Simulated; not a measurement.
# Thickness series of a HfB2/SiC/ZrB2 junction, part 3 of 6

How fast does the current through HfB2/SiC/ZrB2 fall with each added layer? The lower electrode is HfB2 AlB2(0001), the upper one ZrB2 AlB2(0001); the barrier is SiC zinc blende(111) (whole bilayers). In the first transport cell, after relaxation, the nearest pair of electrode and barrier is B–Si at 2.93 Å, along the normal, too long for a bond, at the lower face and B–Si at 2.77 Å, at a slant, too long for a bond, at the upper one. A gap without bonds adds to the barrier. All share a net of side 3.15 Å, which strains the lower electrode by +0.0 %, the upper one by -0.9 % and the barrier by +1.7 %, against typed lattice constants near PBE's. The first steps treat the bulk electrodes alone.

PBE DFT, plane waves, PAW files (the session's first sound run).

So far. Step 4 (Relaxation): The largest force component on a free atom ends at 0.038 eV/Å. At one or more of this run's solves the program warned of density in the dipole ramp over its bound, where dipole, forces and levels can be off.

## Step 5: T(E) of the junction

This step: PBE DFT, plane waves, PAW files; ballistic transmission by layer matching between semi-infinite leads.

System of this step: HfB2/SiC/ZrB2. The cell holds 52 atoms: 32 B, 7 Hf, 3 C, 3 Si and 7 Zr. Cell: a = 3.150 Å, b = 3.150 Å, c = 73.373 Å, α = 90.0°, β = 90.0°, γ = 120.0°. Regions: left electrode, 23 atoms (16 B and 7 Hf); barrier, 6 atoms (3 C and 3 Si); right electrode, 23 atoms (16 B and 7 Zr). Vacuum lies along c.

The relaxed core is set between ideal electrode layers (this cell holds 6 atomic planes between the electrodes; where that differs from the relaxed slab, whole periods were copied in or cut out without a new relaxation), which the solver continues as semi-infinite leads. A wide energy window on a coarse mesh (12×12) shows where the Fermi level lies against the barrier's bands; the projected density of states shows how far the metals' states reach in.

input.yaml reads:

```yaml
crystal:
  lattice:
    - [3.15, 0.0, 0.0]
    - [-1.575, 2.7279800219, 0.0]
    - [0.0, 0.0, 73.3731102412]
  atoms:
    - { symbol: B, position: [0.33333333, 0.66666667, 0.0954027978] }
    - { symbol: B, position: [0.66666667, 0.33333333, 0.0954027978] }
    - { symbol: Hf, position: [0.0, 0.0, 0.1191531923] }
    - { symbol: B, position: [0.33333333, 0.66666667, 0.1429035867] }
    - { symbol: B, position: [0.66666667, 0.33333333, 0.1429035867] }
    - { symbol: Hf, position: [0.0, 0.0, 0.1666539812] }
    - { symbol: B, position: [0.33333333, 0.66666667, 0.1904043756] }
    - { symbol: B, position: [0.66666667, 0.33333333, 0.1904043756] }
    - { symbol: Hf, position: [0.0, 0.0, 0.2141547701] }
    - { symbol: B, position: [0.33333333, 0.66666667, 0.2379051646] }
    - { symbol: B, position: [0.66666667, 0.33333333, 0.2379051646] }
    - { symbol: Hf, position: [0.0, 0.0, 0.261655559] }
    - { symbol: B, position: [0.33333333, 0.66666667, 0.2854059535] }
    - { symbol: B, position: [0.66666667, 0.33333333, 0.2854059535] }
    - { symbol: Hf, position: [0.0, 0.0, 0.309156348] }
    - { symbol: B, position: [0.33333333, 0.66666667, 0.3329067424] }
    - { symbol: B, position: [0.66666667, 0.33333333, 0.3329067424] }
    - { symbol: Hf, position: [0.0, 0.0, 0.3566571369] }
    - { symbol: B, position: [0.33333333, 0.66666667, 0.3804075314] }
    - { symbol: B, position: [0.66666667, 0.33333333, 0.3804075314] }
    - { symbol: Hf, position: [0.0, 0.0, 0.4041579258] }
    - { symbol: B, position: [0.33333333, 0.66666667, 0.4266517002] }
    - { symbol: B, position: [0.66666667, 0.33333333, 0.4266499684] }
    - { symbol: C, position: [0.0, 0.0, 0.461795933] }
    - { symbol: Si, position: [0.33333333, 0.66666667, 0.466564288] }
    - { symbol: C, position: [0.33333333, 0.66666667, 0.4938570305] }
    - { symbol: Si, position: [0.66666667, 0.33333333, 0.5015901769] }
    - { symbol: C, position: [0.66666667, 0.33333333, 0.5280725066] }
    - { symbol: Si, position: [0.0, 0.0, 0.5368692399] }
    - { symbol: B, position: [0.33333333, 0.66666667, 0.5652871956] }
    - { symbol: B, position: [0.66666667, 0.33333333, 0.5659890714] }
    - { symbol: Zr, position: [0.0, 0.0, 0.5895622369] }
    - { symbol: B, position: [0.33333333, 0.66666667, 0.6137956958] }
    - { symbol: B, position: [0.66666667, 0.33333333, 0.6137956958] }
    - { symbol: Zr, position: [0.0, 0.0, 0.6380291546] }
    - { symbol: B, position: [0.33333333, 0.66666667, 0.6622626135] }
    - { symbol: B, position: [0.66666667, 0.33333333, 0.6622626135] }
    - { symbol: Zr, position: [0.0, 0.0, 0.6864960724] }
    - { symbol: B, position: [0.33333333, 0.66666667, 0.7107295312] }
    - { symbol: B, position: [0.66666667, 0.33333333, 0.7107295312] }
    - { symbol: Zr, position: [0.0, 0.0, 0.7349629901] }
    - { symbol: B, position: [0.33333333, 0.66666667, 0.759196449] }
    - { symbol: B, position: [0.66666667, 0.33333333, 0.759196449] }
    - { symbol: Zr, position: [0.0, 0.0, 0.7834299079] }
    - { symbol: B, position: [0.33333333, 0.66666667, 0.8076633667] }
    - { symbol: B, position: [0.66666667, 0.33333333, 0.8076633667] }
    - { symbol: Zr, position: [0.0, 0.0, 0.8318968256] }
    - { symbol: B, position: [0.33333333, 0.66666667, 0.8561302845] }
    - { symbol: B, position: [0.66666667, 0.33333333, 0.8561302845] }
    - { symbol: Zr, position: [0.0, 0.0, 0.8803637433] }
    - { symbol: B, position: [0.33333333, 0.66666667, 0.9045972022] }
    - { symbol: B, position: [0.66666667, 0.33333333, 0.9045972022] }
kpoints:
  mp_grid: { grid: [12, 12, 1] }
scf:
  occupations: { method: fermi_dirac, width: 0.1 }
  max_iter: 150
hamiltonian:
  xc: pbe
output:
  transmission:
    kmesh: [12, 12]
    e_range: [-2, 3]
    de: 0.1
    leads: [[9, 12], [40, 43]]
  dos: { projected: true, e_range: [-6, 5], de: 0.05 }
  write_potential: true
  write_density: true
  volumetric_format: npy
  elf: true
```

Started as:

```sh
$ dft run input.yaml --threads 4 --pin off --max-ram 10240MiB --backend cpu --events-out ev --progress --plain --runs-dir out
```

Numbers of over 12 decimals in the logs are rounded to 6 here.

Output:

```text
[...]
Crystal: 52 atoms, lattice volume = 630.505 Å³
Basis set: ecut = 420 eV, 12185 PW (Γ)
Bands: 245, of which v1, the nominal top of the filled ones, is band 193 counted from 1 (192 counted from 0)
Symmetry: 6 space group operations
[...]
k-points: 19 of 144 (time reversal used)
[...]
SCF iter   1: F=—  HF=-147021.055189 eV  |F-HF|=—  |Δ(HF+E_count)|=         —  Δρ=5.63e-3  dr2=1.39e1  ethr=1.77e-3  ⟨swp⟩=7.1  Hψ=21168  notcnv=0  defer=358
[...]
SCF iter  11: F=-147020.897244 eV  HF=-147020.897244 eV  |F-HF|=3.21e-8  |Δ(HF+E_count)|=   1.22e-9  Δρ=9.90e-7  dr2=3.78e-8  ethr=2.59e-11  ⟨swp⟩=17.5  Hψ=20217  notcnv=0
SCF 1 converged in 11 iterations: F = -147020.897244 eV  dr2 = 3.78e-8
[...]
transmission: 115 of 1121 steps passed
transmission: 227 of 1121 steps passed
[...]
transmission: 1121 of 1121 steps passed
WARN: The output density's exchange-correlation potential varies sharply where the density is thin. Do not read a vacuum level from v_tot or v_xc, or from such a field of the output density. On a cell that repeats whose density bears no net charge and no dipole along the vacuum's axis use v_es (v_loc + v_h of the components); under efield.dipole_correction with no amplitude use v_es + v_field, which holds any externa [...]
SCF converged after 11 iterations
Free energy (F): -147020.897244 eV
[...]
Internal energy: -147020.563227 eV  (E = F + TS)
E sigma→0 (E₀):  -147020.730236 eV
Entropy (-TS):   -0.334017 eV (-6.423 meV/atom)
Fermi energy:    12.308882 eV
[...]
--- Band table (eV; the first three rows and the last of 19) ---
  k-point 0: bands = [... 189 lower, 12.7813, 12.9415, 12.9415, 13.0971, 13.0971, 13.1145, 13.1991, 13.1991, ... 48 higher]
  k-point 1: bands = [... 189 lower, 12.7128, 12.8267, 12.9569, 13.1279, 13.2548, 13.3427, 13.4117, 13.4138, ... 48 higher]
  k-point 2: bands = [... 189 lower, 11.7711, 12.1361, 12.4257, 12.6613, 12.7804, 13.2852, 13.6030, 13.7182, ... 48 higher]
  k-point 18: bands = [... 189 lower, 11.8204, 11.8553, 12.3707, 12.3825, 12.6007, 12.6007, 12.6712, 12.6712, ... 48 higher]
--- Transmission ---
  basis      : 73 plane waves across, 59 finite elements along
  points     : 19, standing for a mesh of 12 x 12
  energies   : 51 from -2.000000 to 3.000000 eV about the Fermi level, 0.100000 eV apart; the leads are filled to 0.000000 eV, and channels, transmission and decay are at 0.000000 eV
  crystal 0  : B2Hf1, at the sites [9, 12], period 3.4853 Å, over 24.40 Å; its Hamiltonian steps by up to 68.9 meV: too much for a lead, lay more layers or, if its atoms are ordered, name the step of that order
    offset         : up to 0.0000 Å between an atom of the period and one for which it stands
    channels       : 3.402778e-1 a spin
    conductance    : none, the energies end too early or step too widely for 300 K: set another output.transmission.e_range or a lower de, or, where they end at an eighth of basis.ecutwfc, a higher one
    slowest decay  : 0.1028 /Å at (0.2500, 0.1667)
  crystal 1  : Zr1B2, at the sites [40, 43], period 3.5562 Å, over 24.89 Å; its Hamiltonian steps by up to 57.6 meV: too much for a lead, lay more layers or, if its atoms are ordered, name the step of that order
[...]
channels       : 3.402778e-1 a spin
[...]
slowest decay  : 0.1188 /Å at (0.2500, 0.1667)
  junction   : crystal 0 to crystal 1, 20.77 to 52.34 Å
    transmission   : 6.844024e-2 a spin
[...]
```

The job ended after 8.8 min (4 threads of Arm Neoverse N1, shared host; peak memory 5.2 GiB; 34 min of CPU time).

In the SCF lines HF is the Harris–Foulkes energy and dr2 the Hartree energy of the density residual, in eV; the loop may stop once dr2 is under the threshold and the program's other checks hold. Hψ counts applications of the Hamiltonian.

Numbers from this step:

```
free energy                                         : -147020.8972 eV
Fermi energy                                        : 12.31 eV
level to which the leads are filled                 : 0 eV from the Fermi level
transmission at the Fermi level (a spin, zone mean) : 0.06844
channels of the lower lead                          : 0.3403
channels of the upper lead                          : 0.3403
potential step in the lower lead                    : 68.9 meV
potential step in the upper lead                    : 57.6 meV
```

One spin. Table of transmission, zone mean by energy, zero at the Fermi level:

```tsv
energy (eV)	transmission, zone mean
-2.00	0.0986
-1.80	0.0827
-1.70	0.0951
-1.60	0.139
-1.50	0.103
-1.40	0.182
-1.30	0.0966
-1.10	0.0721
-1.00	0.0992
-0.80	0.106
-0.60	0.0685
-0.40	0.0645
-0.30	0.0656
-0.10	0.0684
0.00	0.0684
0.10	0.0624
0.20	0.0554
0.40	0.0285
0.60	0.0454
0.80	0.0273
0.90	0.0242
1.10	0.0166
1.30	0.0187
1.40	0.0119
1.60	0.00915
1.80	0.0146
2.00	0.0112
2.10	0.0132
2.30	0.0292
2.50	0.0963
2.70	0.127
2.80	0.103
2.90	0.131
3.00	0.108
```

One spin. Open channels, zone mean against energy, zero at the Fermi level:

```tsv
energy (eV)	lower lead	upper lead
-2.00	0.854	0.75
-1.90	0.938	0.875
-1.70	0.729	0.771
-1.60	0.854	0.854
-1.50	0.604	0.729
-1.30	0.604	0.521
-1.20	0.646	0.604
-1.10	0.632	0.604
-0.90	0.632	0.646
-0.80	0.632	0.632
-0.60	0.257	0.424
-0.50	0.174	0.215
-0.40	0.215	0.215
-0.20	0.340	0.340
-0.10	0.340	0.340
0.00	0.340	0.340
0.20	0.340	0.340
0.30	0.507	0.507
0.40	0.521	0.465
0.60	0.604	0.604
0.70	0.688	0.688
0.80	0.688	0.688
1.00	1.02	1.03
1.10	1.03	1.03
1.20	1.12	1.12
1.40	1.33	1.33
1.50	1.41	1.49
1.60	1.66	1.53
1.80	1.73	1.68
1.90	1.69	1.72
2.10	1.69	1.68
2.20	1.75	1.72
2.30	1.74	1.78
2.50	1.74	2.01
2.60	1.70	2.01
2.70	1.74	1.93
2.90	1.93	2.01
3.00	2.01	1.97
```

Transmission over k1 and k2. At 0.0000 eV from the Fermi level.

Values, 12 rows by 12 columns:
```
0.000 0.000 0.000 0.000 0.000 0.000 0.000 0.000 0.065 0.000 0.000 0.065
0.092 0.000 0.000 0.000 0.214 0.000 0.000 0.000 0.092 0.000 0.000 0.000
0.000 0.000 0.000 0.000 0.000 0.000 0.000 0.000 0.000 0.000 0.000 0.000
0.092 0.000 0.214 0.000 0.000 0.584 0.000 0.000 0.214 0.000 0.092 0.065
0.000 0.000 0.000 0.000 0.584 0.511 0.511 0.584 0.000 0.000 0.000 0.000
0.000 0.000 0.000 0.000 0.000 0.511 0.511 0.511 0.000 0.000 0.000 0.000
0.000 0.000 0.000 0.000 0.000 0.584 0.511 0.511 0.584 0.000 0.000 0.000
0.092 0.065 0.092 0.000 0.214 0.000 0.000 0.584 0.000 0.000 0.214 0.000
0.000 0.000 0.000 0.000 0.000 0.000 0.000 0.000 0.000 0.000 0.000 0.000
0.092 0.000 0.000 0.000 0.092 0.000 0.000 0.000 0.214 0.000 0.000 0.000
0.000 0.065 0.000 0.000 0.065 0.000 0.000 0.000 0.000 0.000 0.000 0.000
0.000 0.000 0.092 0.000 0.092 0.000 0.000 0.000 0.092 0.000 0.092 0.000
```
Columns: k1 (b1) from -0.5 to 0.417; rows upwards: k2 (b2) from -0.5 to 0.417.

Open channels of the lower lead over k1 and k2. At 0.0000 eV from the Fermi level.

Ten even steps from '0' (0.00) to '9' (2.00):
```
000000005005
500090005000
000000000000
509009009055
000095590000
000005550000
000009559000
555090090090
000000000000
500050009000
050050000000
005050005050
```
Columns: k1 (b1) from -0.5 to 0.417; rows upwards: k2 (b2) from -0.5 to 0.417.

Open channels of the upper lead over k1 and k2. At 0.0000 eV from the Fermi level.

Ten even steps from '_' (0.00) to '@' (2.00):
```
________________++____++
++______@@______++______
________________________
++__@@____@@____@@__++++
________@@++++@@________
__________++++++________
__________@@++++@@______
++++++__@@____@@____@@__
________________________
++______++______@@______
__++____++______________
____++__++______++__++__
```
Columns: k1 (b1) from -0.5 to 0.417; rows upwards: k2 (b2) from -0.5 to 0.417.

Projected DOS an atom over height of the atomic layer and energy from the Fermi level. Layers: B2 Hf B2 Hf B2 Hf B2 Hf B2 Hf B2 Hf B2 Hf B2 SiC C Si C Si B2 Zr B2 Zr B2 Zr B2 Zr B2 Zr B2 Zr B2 Zr B2; projections on atoms miss part of the total, and the computed bands can run out at the top of the range; a column is the mean of 3 neighbouring layers, the last of those left over.

Ten even steps from '0' (0.04 states/eV) to '9' (0.96 states/eV), each cell a mean:
```
384831195855
475731186956
363631295957
363630164735
363530163645
253420263644
253510143533
122300143521
011100321201
110012110003
510122010118
210131121113
331221342325
232433343533
543433365669
555556454544
355545477774
467645444542
234333434341
233324433332
223223322221
222221212112
```
Columns: height of the atomic layer (Å) from 8.74 to 65.5 (not evenly spaced); rows upwards: energy from the Fermi level (eV) from -6 to 5.

Electrostatic potential energy in the ca plane at fractional y = 0.000, with atoms of Hf and C and Si and Zr within 0.2 Å of it. With pseudopotentials it is smooth inside the atoms' cores, unlike the true potential.

Ten even steps from '0' (-28 eV) to '9' (18 eV), each cell a mean:
```
99999999999999999999861000378874000057886200
99999999999999999999874212578886311468887521
99999999999999999988887667788888766788788766
99999999999999999987888888887788888887778888
99999999999999999987888778887788877888778877
99999999999999999998886445788887544678887643
99999999999999999999873000478875100258887300
99999999999999999999850010268873010047886101
```
Columns run along c (16.0 Å, from fractional 0.00 to 0.22 of the cell; values clipped at the 3rd and 97th percentile), rows up along a (3.1 Å). Atoms in or near the plane, at fractional coordinates: Hf at (0.12, 0.00), Hf at (0.17, 0.00), Hf at (0.21, 0.00).

Valence density in the ca plane at fractional y = 0.000, with atoms of Hf and C and Si and Zr within 0.2 Å of it. It is the smooth field of the valence electrons, not physical close to the nuclei.

Ten even steps from '0' (0.1 e/Å³) to '9' (3.9 e/Å³), each cell a mean:
```
20000000000000000000003899510000499940000159
10000000000001000000001354100000145410000024
00000110000011000001100000000100001000110000
00001111000010000011110000001110000000111000
00001110000010000001100000001110000000111000
10000000000011000000000122100000012100000012
10000000000000000000002697300000279720000038
20000000000000000000003989610001598940000169
```
Columns run along c (16.0 Å, from fractional 0.47 to 0.69 of the cell), rows up along a (3.1 Å). Atoms in or near the plane, at fractional coordinates: Si at (0.54, 0.00), Zr at (0.59, 0.00), Zr at (0.64, 0.00), Zr at (0.69, 0.00).

ELF in the ca plane at fractional y = 0.000, with atoms of Hf and C and Si and Zr within 0.2 Å of it. It is the smooth field of the valence electrons, not physical close to the nuclei.

Ten even steps from '0' (0.03) to '9' (0.91), each cell a mean:
```
89721211698851110026744651000000013323342110
76313431367522442114799851023431125775543343
11147774211136886312578732368873236786334788
22478987422368998511234323589984345764125899
11368886311258998411356532479984246775225899
43125652134224664213799841246652135887434566
88511321588731221015778751001210014543443221
88720102798951000026611551000000012124342100
```
Columns run along c (16.0 Å, from fractional 0.36 to 0.57 of the cell), rows up along a (3.1 Å). Atoms in or near the plane, at fractional coordinates: Hf at (0.36, 0.00), Hf at (0.40, 0.00), C at (0.46, 0.00), Si at (0.54, 0.00).

At the Fermi level the transmission is 0.068, as a zone mean for one spin on this coarse mesh. At the Fermi level the layers of this cell's barrier hold from 0.054 to 0.64 states an eV and atom: none is empty there, through tails of the electrodes' states or through bands of its own. In the worse lead the potential repeats within 69 meV, which the program flags as too much for a lead, so G carries that doubt.

(Continued in part 4 of 6.)

[Logs are printed without paths, hosts, clocks, repeated set-up lines and the standing remarks that a program may print on its own settings, such as how far it seeks lower states.]

[Hosts, paths, dates, database ids (printed as entryN), source tags and the programs' standing remarks are cut or masked in the printed files.]
